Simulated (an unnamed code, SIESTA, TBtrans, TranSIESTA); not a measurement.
# 2 Zn atoms in a C chain (relaxed at zero bias, lead layers held): electron transport, part 3 of 4

A study of how the conductance of 2 Zn atoms in a C chain (relaxed at zero bias, lead layers held) changes with the level of theory. The current runs along the third cell vector; the first and last atoms are layers of the leads.

SIESTA 5.4.2, the unnamed code, TranSIESTA 5.4.2 and TBtrans 5.4.2; PBE, numerical atomic orbitals (DZP), PseudoDojo norm-conserving files converted to PSML; other levels are named step by step (the session's first sound run).

So far. Step 4 (The electrode): SIESTA lists orbital radii in bohr. The longest on the lead's atoms, 5.44 bohr, is 2.88 Å, so two such orbitals overlap up to 5.75 Å; the nearest atoms of layers two apart are 8.96 Å apart. The projectors of the pseudopotentials let the Hamiltonian reach a little farther than the overlap. Step 5 (The junction at zero bias, case PBE, DZP): The open region is not held to a fixed charge; it ends 0.10 electron under neutrality, which is much: levels can be shifted.

### Step 6. Transmission at zero bias, case PBE, DZP

This step: PBE, numerical atomic orbitals (DZP), PseudoDojo norm-conserving files converted to PSML; open system by non-equilibrium Green functions (TBtrans 5.4.2).

T(E) comes from the Green function of the saved Hamiltonian with both leads attached, energy by energy.

The input, TBT.fdf:

```
TS.Voltage 0 eV
%block TBT.k
  1 0 0 0.0
  0 1 0 0.0
  0 0 1 0.0
%endblock TBT.k
%block TBT.Contour.line
  from -2.0125 eV to 2.0125 eV
  delta 0.025 eV
  method mid-rule
%endblock TBT.Contour.line
TBT.T.Bulk true
TBT.DOS.Gf true
TBT.T.Eig 3
TBT.Elecs.Eta 0.0001 eV
TBT.DOS.A true
TBT.Current.Orb true
%include DEV.fdf
```

Run with:

```console
$ OMP_NUM_THREADS=1 mpirun -n 2 tbtrans TBT.fdf > dzp.tbt0.out
```

Output:

```text
[set-up: chosen lines alone; mixer, timer, moment and ruler lines and repeats of a warning are left out throughout]
                           *  WELCOME TO TBtrans  *
reinit: Reading from file TBT.fdf
reinit: System Label: DEV
tbt: Number of transport k-points = 1
tbt: Electronic temperature (reference)             =  300.0000 K
tbt: No applied bias
tbt:           >> Electrodes <<
tbt: >> Left
tbt:   Chemical shift                               =    0.000000 eV
tbt:   Electronic temperature                       =  300.000000 K
tbt:   Electrode self-energy imaginary Eta          =  0.1000E-03 eV
tbt: >> Right
tbt:   Chemical shift                               =    0.000000 eV
tbt:   Electronic temperature                       =  300.000000 K
tbt:   Electrode self-energy imaginary Eta          =  0.1000E-03 eV
ts:              >> TBtrans contour <<
 Left principal cell is perfect!
 Right principal cell is perfect!
Region (6): [A]-device
  [ 7 -- 12 ]
  [ 1 -- 6 ]
  [ 7 -- 9 ]
  [ 13 -- 18 ]
  [ 10 -- 12 ]
Region (3): [TRI] device region
tbt: Estimated file size of DEV.TBT.nc: 3.560 MB
[...]
Currents (ensure entire Fermi function window):
Left -> Right, V [V] / I [A]:  0.00000     V /  0.00000     A
Left -> Right, V [V] / P [W]:  0.00000     V /  0.00000     W
```

This step gave:

```yaml
transmission_at_the_fermi_level: 0.008563
open_channels_of_the_lead: 2.000
conductance: 0.008580 G₀
thermopower: -8.210 μV/K
```

One spin. The transmission by energy, zero at the Fermi level:

```tsv
energy (eV)	transmission
-2.000	0.00201
-1.900	0.00210
-1.800	0.00220
-1.700	0.00231
-1.600	0.00243
-1.500	0.00256
-1.400	0.00271
-1.300	0.00287
-1.200	0.00305
-1.100	0.00325
-1.000	0.00348
-0.900	0.00374
-0.800	0.00403
-0.700	0.00437
-0.600	0.00475
-0.500	0.00518
-0.400	0.00568
-0.300	0.00625
-0.200	0.00691
-0.100	0.00768
0.000	0.00856
0.100	0.00960
0.200	0.0108
0.300	0.0122
0.400	0.0139
0.500	0.0159
0.600	0.0183
0.700	0.0211
0.800	0.0245
0.900	0.0286
1.000	0.0336
1.100	0.0397
1.200	0.0472
1.300	0.0565
1.400	0.0680
1.500	0.0823
1.600	0.100
1.700	0.123
1.800	0.152
1.900	0.189
2.000	0.236
```

Mulliken DOS an atom, one spin over height of the atomic layer and energy from the Fermi level.

Ten even steps from '_' (0.010 states/eV) to '@' (0.218 states/eV), each cell a mean:
```
::++####++::
..**++++**..
..**====**..
__**----**__
__**::::**__
__**::::**__
__**::::**__
__**....**__
__##....##__
__##....##__
__##....##__
__##....##__
__##____##__
__##____##__
__%%____%%__
..%%____%%..
..%%____%%..
::%%____%%::
--@@____@@--
--@@____@@--
==@@____@@==
++@@____@@++
```
Columns: height of the atomic layer (Å) from 8.40 to 17.1 (not evenly spaced); rows upwards: energy from the Fermi level (eV) from -2 to 2.

One spin. The open channels of the lead stays at 2.00 for energy from -2 to 2 eV.

One spin; device region. The density of states, device by energy, zero at the Fermi level; read off at these points:

energy (eV), density of states, device (states/eV) and a bar from the least value:
```
     -2.0      0.755 ##############################
     -1.9      0.726 ###########################
     -1.8      0.697 #########################
     -1.7      0.670 ######################
     -1.6      0.644 ####################
     -1.5      0.619 ##################
     -1.4      0.596 ################
     -1.3      0.574 ##############
     -1.2      0.554 ############
     -1.1      0.535 ###########
     -1.0      0.518 #########
     -0.9      0.502 ########
     -0.8      0.487 ######
     -0.7      0.474 #####
     -0.6      0.462 ####
     -0.5      0.452 ###
     -0.4      0.443 ##
     -0.3      0.435 ##
     -0.2      0.428 #
     -0.1      0.423 #
      0.0      0.419 
      0.1      0.416 
      0.2      0.415 
      0.3      0.415 
      0.4      0.416 
      0.5      0.419 
      0.6      0.423 #
      0.7      0.429 #
      0.8      0.437 ##
      0.9      0.446 ###
      1.0      0.458 ####
      1.1      0.471 #####
      1.2      0.487 ######
      1.3      0.506 ########
      1.4      0.528 ##########
      1.5      0.553 ############
      1.6      0.582 ###############
      1.7      0.615 ##################
      1.8      0.654 #####################
      1.9      0.699 #########################
      2.0      0.750 ##############################
```

The eigenchannel transmission, channel 1 = channel 2 by energy, zero at the Fermi level:

```tsv
energy (eV)	eigenchannel transmission, channel 1 = channel 2
-2.000	0.00100
-1.900	0.00105
-1.800	0.00110
-1.700	0.00116
-1.600	0.00121
-1.500	0.00128
-1.400	0.00135
-1.300	0.00143
-1.200	0.00152
-1.100	0.00163
-1.000	0.00174
-0.900	0.00187
-0.800	0.00202
-0.700	0.00218
-0.600	0.00237
-0.500	0.00259
-0.400	0.00284
-0.300	0.00313
-0.200	0.00346
-0.100	0.00384
0.000	0.00428
0.100	0.00480
0.200	0.00540
0.300	0.00612
0.400	0.00696
0.500	0.00795
0.600	0.00914
0.700	0.0106
0.800	0.0123
0.900	0.0143
1.000	0.0168
1.100	0.0199
1.200	0.0236
1.300	0.0282
1.400	0.0340
1.500	0.0412
1.600	0.0502
1.700	0.0615
1.800	0.0759
1.900	0.0943
2.000	0.118
```

The conductance is 0.00858 G0. The largest eigenchannels at the Fermi level pass 0.0043 and 0.0043. The thermopower is negative, since T(E) rises through the Fermi level. By hand: With G0 = 2e²/h = 77.48 µS, G = 0.00858 × 77.48 µS = 0.665 µS, a resistance of 1.50 MΩ. Mott's formula S = −(π²k²T/3e) d ln T/dE has the factor 7.33 µV/K × eV at 300 K; T(−0.05 eV) = 0.008103 and T(+0.05 eV) = 0.009061 give a slope of 1.12 per eV and S ≈ -8.19 µV/K, against -8.21 from the full integral.

### Step 7. Self-consistent junction, 0 V, case basis TZP

This step: PBE, numerical atomic orbitals (TZP), PseudoDojo norm-conserving files converted to PSML; open system by non-equilibrium Green functions (TranSIESTA 5.4.2).

Changed here: basis TZP. A smaller basis is cheaper as a rule and a larger one more complete; the conductance shows what that is worth. The electrode was run again at this level first.

The input, DEV.fdf:

```
SystemLabel DEV
NumberOfAtoms 18
NumberOfSpecies 2
%block ChemicalSpeciesLabel
  1 6 C
  2 30 Zn
%endblock ChemicalSpeciesLabel
LatticeConstant 1.0 Ang
%block LatticeVectors
  9.000000 0.000000 0.000000
  0.000000 9.000000 0.000000
  0.000000 0.000000 25.518000
%endblock LatticeVectors
AtomicCoordinatesFormat Ang
%block AtomicCoordinatesAndAtomicSpecies
  4.500000 4.500000 0.640000 1
  4.500000 4.500000 1.920000 1
  4.500000 4.500000 3.200000 1
  4.500000 4.500000 4.480000 1
  4.500000 4.500000 5.760000 1
  4.500000 4.500000 7.040000 1
  4.500000 4.500000 8.400414 1
  4.500000 4.500000 9.674943 1
  4.500000 4.500000 11.554823 2
  4.500000 4.500000 13.963174 2
  4.500000 4.500000 15.843079 1
  4.500000 4.500000 17.117563 1
  4.500000 4.500000 18.478000 1
  4.500000 4.500000 19.758000 1
  4.500000 4.500000 21.038000 1
  4.500000 4.500000 22.318000 1
  4.500000 4.500000 23.598000 1
  4.500000 4.500000 24.878000 1
%endblock AtomicCoordinatesAndAtomicSpecies
XC.Functional GGA
XC.Authors PBE
PAO.BasisSize TZP
PAO.EnergyShift 0.01 Ry
PAO.SplitNorm 0.15
Mesh.Cutoff 300 Ry
ElectronicTemperature 300 K
Spin non-polarized
MaxSCFIterations 200
SCF.MustConverge true
SCF.DM.Tolerance 0.002
SCF.H.Tolerance 0.03 eV
TS.SCF.DM.Tolerance 0.0001
TS.SCF.H.Tolerance 2.205e-04 Ry
SCF.Mixer.Method Pulay
SCF.Mixer.Weight 0.1
SCF.Mixer.History 10
WriteMullikenPop 1
%block kgrid.MonkhorstPack
  1 0 0 0.0
  0 1 0 0.0
  0 0 6 0.0
%endblock kgrid.MonkhorstPack
%block TS.Elecs
  Left
  Right
%endblock TS.Elecs
%block TS.Elec.Left
  HS ELEC.TSHS
  DM-init bulk
  chemical-potential Left
  semi-inf-direction -A3
  electrode-position 1
  bulk true
  Eta 0.0001 eV
  Out-of-core true
  tbt.Out-of-core false
%endblock TS.Elec.Left
%block TS.Elec.Right
  HS ELEC.TSHS
  DM-init bulk
  chemical-potential Right
  semi-inf-direction +A3
  electrode-position end -1
  bulk true
  Eta 0.0001 eV
  Out-of-core true
  tbt.Out-of-core false
%endblock TS.Elec.Right
%block TS.ChemPots
  Left
  Right
%endblock TS.ChemPots
%block TS.ChemPot.Left
  mu V/2
  contour.eq
    begin
      C-Left
      T-Left
    end
%endblock TS.ChemPot.Left
%block TS.Contour.C-Left
  part circle
  from -150.0 eV + V/2 to -10 kT + V/2
  points 40
  method g-legendre
%endblock TS.Contour.C-Left
%block TS.Contour.T-Left
  part tail
  from prev to inf
  points 10
  method g-fermi
%endblock TS.Contour.T-Left
%block TS.ChemPot.Right
  mu -V/2
  contour.eq
    begin
      C-Right
      T-Right
    end
%endblock TS.ChemPot.Right
%block TS.Contour.C-Right
  part circle
  from -150.0 eV - V/2 to -10 kT - V/2
  points 40
  method g-legendre
%endblock TS.Contour.C-Right
%block TS.Contour.T-Right
  part tail
  from prev to inf
  points 10
  method g-fermi
%endblock TS.Contour.T-Right
TS.Elecs.Neglect.Principal true
TS.Contours.Eq.Pole 2.5 eV
%block TS.Contours.nEq
  neq
%endblock TS.Contours.nEq
%block TS.Contour.nEq.neq
  part line
  from -|V|/2 - 5 kT to |V|/2 + 5 kT
  delta 0.02 eV
  method mid-rule
%endblock TS.Contour.nEq.neq
SaveElectrostaticPotential true
DM.UseSaveDM true
SolutionMethod transiesta
TS.Voltage 0 eV
TS.SCF.dQ.Converge false
TS.Contours.nEq.Eta 0.005 eV
```

Run with:

```console
$ OMP_NUM_THREADS=1 mpirun -n 2 siesta DEV.fdf > tzp.scf0.out
```

Output:

```text
[...]
initatomlists: Number of atoms, orbitals, and projectors:     18   322   164
siesta: k-grid: Number of k-points = 4
ts: Voltage                                         =    0.0000 Volts
Attempting to read DM, EDM from TSDE file... Failed...
Attempting to read DM from file... Failed...
InitMesh: MESH = 96 x 96 x 270 = 2488320
[...]
iscf     Eharris(eV)        E_KS(eV)     FreeEng(eV)     dDmax    Ef(eV) dHmax(eV)
[...]
ts-scf:   39   -15197.194390   -15197.193824   -15197.193824  0.000239 -4.800595  0.000666
[...]
ts-q:    54.418    22.411     1.532    22.411     1.532 -0.106E+00
ts-scf:   42   -15197.194973   -15197.195135   -15197.195135  0.000016 -4.800595  0.000120
[...]
SCF Convergence by DM+H criterion
max |DM_out - DM_in|         :     0.0000162102
max |H_out - H_in|      (eV) :     0.0001195809
     Q(TS) - Q(dev)          :    -0.1059306280
SCF cycle converged after 42 iterations
Total charge                  [Q]  :    103.89407
Excess charge                [dQ]  : -1.05931E-01
siesta:         Total =  -13966.411095
siesta:         Fermi =      -4.800595
dhscf: Vacuum level (max, mean) =   -0.099096   -0.508080 eV
Job completed
```

The open region is not held to a fixed charge; it ends 0.11 electron under neutrality, which is much: levels can be shifted.

### Step 8. Transmission at zero bias, case basis TZP

This step: PBE, numerical atomic orbitals (TZP), PseudoDojo norm-conserving files converted to PSML; open system by non-equilibrium Green functions (TBtrans 5.4.2).

TBT.fdf is that of step 6.

Run with:

```console
$ OMP_NUM_THREADS=1 mpirun -n 2 tbtrans TBT.fdf > tzp.tbt0.out
```

Output:

```text
[set-up: chosen lines alone; mixer, timer, moment and ruler lines and repeats of a warning are left out throughout]
                           *  WELCOME TO TBtrans  *
reinit: Reading from file TBT.fdf
reinit: System Label: DEV
tbt: Number of transport k-points = 1
tbt: Electronic temperature (reference)             =  300.0000 K
tbt: No applied bias
tbt:           >> Electrodes <<
tbt: >> Left
tbt:   Chemical shift                               =    0.000000 eV
tbt:   Electronic temperature                       =  300.000000 K
[...]
tbt:   Electronic temperature                       =  300.000000 K
tbt:   Electrode self-energy imaginary Eta          =  0.1000E-03 eV
ts:              >> TBtrans contour <<
 Left principal cell is perfect!
 Right principal cell is perfect!
Region (6): [A]-device
  [ 7 -- 12 ]
  [ 1 -- 6 ]
  [ 7 -- 9 ]
  [ 13 -- 18 ]
  [ 10 -- 12 ]
Region (3): [TRI] device region
tbt: Estimated file size of DEV.TBT.nc: 5.980 MB
[...]
Currents (ensure entire Fermi function window):
Left -> Right, V [V] / I [A]:  0.00000     V /  0.00000     A
Left -> Right, V [V] / P [W]:  0.00000     V /  0.00000     W
```

One spin. The transmission by energy, zero at the Fermi level:

```tsv
energy (eV)	transmission
-2.000	0.00195
-1.800	0.00214
-1.600	0.00236
-1.400	0.00262
-1.200	0.00295
-1.000	0.00337
-0.800	0.00390
-0.600	0.00458
-0.400	0.00547
-0.200	0.00665
0.000	0.00822
0.200	0.0104
0.400	0.0133
0.600	0.0174
0.800	0.0233
1.000	0.0319
1.200	0.0446
1.400	0.0640
1.600	0.0941
1.800	0.142
2.000	0.219
```

The conductance is 0.00824 G0, 4.0 % under that of the case PBE, DZP. The largest eigenchannels at the Fermi level pass 0.0041 and 0.0041. The thermopower is negative, since T(E) rises through the Fermi level.

### Step 9. Self-consistent junction, 0 V, case functional LDA

This step: LDA, numerical atomic orbitals (DZP), PseudoDojo norm-conserving files converted to PSML; open system by non-equilibrium Green functions (TranSIESTA 5.4.2).

Changed here: functional LDA. The functional moves the levels of the channel against the Fermi level. The electrode was run again at this level first.

Changes to DEV.fdf since step 7:

```diff
@@ -34,5 +34,5 @@
 %endblock AtomicCoordinatesAndAtomicSpecies
-XC.Functional GGA
-XC.Authors PBE
-PAO.BasisSize TZP
+XC.Functional LDA
+XC.Authors PW92
+PAO.BasisSize DZP
 PAO.EnergyShift 0.01 Ry
```

Run with:

```console
$ OMP_NUM_THREADS=1 mpirun -n 2 siesta DEV.fdf > lda.scf0.out
```

Output:

```text
[...]
initatomlists: Number of atoms, orbitals, and projectors:     18   246   164
siesta: k-grid: Number of k-points = 4
ts: Voltage                                         =    0.0000 Volts
Attempting to read DM, EDM from TSDE file... Failed...
Attempting to read DM from file... Failed...
InitMesh: MESH = 96 x 96 x 270 = 2488320
[...]
iscf     Eharris(eV)        E_KS(eV)     FreeEng(eV)     dDmax    Ef(eV) dHmax(eV)
[...]
ts-scf:   45   -15179.846446   -15179.858548   -15179.858548  0.000331 -4.972997  0.003243
[...]
ts-q:    54.390    22.367     1.571    22.367     1.571 -0.101E+00
ts-scf:   48   -15179.867131   -15179.864789   -15179.864789  0.000061 -4.972997  0.000094
[...]
SCF Convergence by DM+H criterion
max |DM_out - DM_in|         :     0.0000608464
max |H_out - H_in|      (eV) :     0.0000941006
     Q(TS) - Q(dev)          :    -0.1013529174
SCF cycle converged after 48 iterations
Total charge                  [Q]  :    103.89865
Excess charge                [dQ]  : -1.01353E-01
siesta:         Total =  -13956.761949
siesta:         Fermi =      -4.972997
dhscf: Vacuum level (max, mean) =   -0.109854   -0.490229 eV
Job completed
```

The open region is not held to a fixed charge; it ends 0.10 electron under neutrality, which is much: levels can be shifted.

### Step 10. T(E) at 0 V, case functional LDA

This step: LDA, numerical atomic orbitals (DZP), PseudoDojo norm-conserving files converted to PSML; open system by non-equilibrium Green functions (TBtrans 5.4.2).

TBT.fdf is that of step 8.

Run with:

```console
$ OMP_NUM_THREADS=1 mpirun -n 2 tbtrans TBT.fdf > lda.tbt0.out
```

Output:

```text
[set-up: chosen lines alone; mixer, timer, moment and ruler lines and repeats of a warning are left out throughout]
                           *  WELCOME TO TBtrans  *
reinit: Reading from file TBT.fdf
reinit: System Label: DEV
tbt: Number of transport k-points = 1
tbt: Electronic temperature (reference)             =  300.0000 K
tbt: No applied bias
tbt:           >> Electrodes <<
tbt: >> Left
tbt:   Chemical shift                               =    0.000000 eV
tbt:   Electronic temperature                       =  300.000000 K
[...]
tbt:   Electronic temperature                       =  300.000000 K
tbt:   Electrode self-energy imaginary Eta          =  0.1000E-03 eV
ts:              >> TBtrans contour <<
 Left principal cell is perfect!
 Right principal cell is perfect!
Region (6): [A]-device
  [ 7 -- 12 ]
  [ 1 -- 6 ]
  [ 7 -- 9 ]
  [ 13 -- 18 ]
  [ 10 -- 12 ]
Region (3): [TRI] device region
tbt: Estimated file size of DEV.TBT.nc: 3.560 MB
[...]
Currents (ensure entire Fermi function window):
Left -> Right, V [V] / I [A]:  0.00000     V /  0.00000     A
Left -> Right, V [V] / P [W]:  0.00000     V /  0.00000     W
```

One spin. Table of transmission by energy, zero at the Fermi level:

energy (eV), transmission and a bar:
```
   -2.000      0.002 
   -1.900      0.002 
   -1.800      0.002 
   -1.700      0.002 
   -1.600      0.002 
   -1.500      0.003 
   -1.400      0.003 
   -1.300      0.003 
   -1.200      0.003 
   -1.100      0.003 
   -1.000      0.003 
   -0.900      0.004 
   -0.800      0.004 
   -0.700      0.004 
   -0.600      0.005 
   -0.500      0.005 
   -0.400      0.006 
   -0.300      0.006 #
   -0.200      0.007 #
   -0.100      0.008 #
    0.000      0.009 #
    0.100      0.010 #
    0.200      0.011 #
    0.300      0.012 #
    0.400      0.014 ##
    0.500      0.016 ##
    0.600      0.018 ##
    0.700      0.021 ##
    0.800      0.025 ###
    0.900      0.029 ###
    1.000      0.034 ####
    1.100      0.040 #####
    1.200      0.048 ######
    1.300      0.057 #######
    1.400      0.069 ########
    1.500      0.084 ##########
    1.600      0.102 #############
    1.700      0.126 ################
    1.800      0.155 ###################
    1.900      0.193 ########################
    2.000      0.241 ##############################
```

The conductance is 0.00862 G0, within 0.5 % of that of the case PBE, DZP. The largest eigenchannels at the Fermi level pass 0.0043 and 0.0043. The thermopower is negative, since T(E) rises through the Fermi level.

### Step 11. Self-consistent junction, 0 V, case energy shift 0.02 Ry

This step: PBE, numerical atomic orbitals (DZP), PseudoDojo norm-conserving files converted to PSML; open system by non-equilibrium Green functions (TranSIESTA 5.4.2).

Changed here: energy shift 0.02 Ry. The energy shift sets how far the orbitals reach: a smaller one gives longer tails, which matter for tunnelling. The electrode was run again at this level first.

Changes to DEV.fdf since step 9:

```diff
@@ -34,6 +34,6 @@
 %endblock AtomicCoordinatesAndAtomicSpecies
-XC.Functional LDA
-XC.Authors PW92
+XC.Functional GGA
+XC.Authors PBE
 PAO.BasisSize DZP
-PAO.EnergyShift 0.01 Ry
+PAO.EnergyShift 0.02 Ry
 PAO.SplitNorm 0.15
```

Run with:

```console
$ OMP_NUM_THREADS=1 mpirun -n 2 siesta DEV.fdf > short.scf0.out
```

Output:

```text
[...]
initatomlists: Number of atoms, orbitals, and projectors:     18   246   164
siesta: k-grid: Number of k-points = 4
ts: Voltage                                         =    0.0000 Volts
Attempting to read DM, EDM from TSDE file... Failed...
Attempting to read DM from file... Failed...
InitMesh: MESH = 96 x 96 x 270 = 2488320
[...]
iscf     Eharris(eV)        E_KS(eV)     FreeEng(eV)     dDmax    Ef(eV) dHmax(eV)
[...]
ts-scf:   14   -15202.461644   -15202.423045   -15202.423045  0.000730 -4.159498  0.023443
[...]
ts-q:    54.474    22.403     1.491    22.403     1.491 -0.141E+00
ts-scf:   17   -15202.378110   -15202.377073   -15202.377073  0.000026 -4.159498  0.000781
[...]
SCF Convergence by DM+H criterion
max |DM_out - DM_in|         :     0.0000264018
max |H_out - H_in|      (eV) :     0.0007808130
     Q(TS) - Q(dev)          :    -0.1407475472
SCF cycle converged after 17 iterations
Total charge                  [Q]  :    103.85925
Excess charge                [dQ]  : -1.40748E-01
siesta:         Total =  -13957.540230
siesta:         Fermi =      -4.159498
dhscf: Vacuum level (max, mean) =   -0.070850   -0.521111 eV
Job completed
```

The open region is not held to a fixed charge; it ends 0.14 electron under neutrality, which is much: levels can be shifted.

(Part 3 of 4 ends here.)

[Logs are printed without paths, hosts, clocks, repeated set-up lines and the standing remarks that a program may print on its own settings, such as how far it seeks lower states.]

[Hosts, paths, dates, database ids (printed as entryN), source tags and the programs' standing remarks are cut or masked in the printed files.]

[The hand estimate by Mott's formula is printed only where it lies within 25 % of the full integral.]
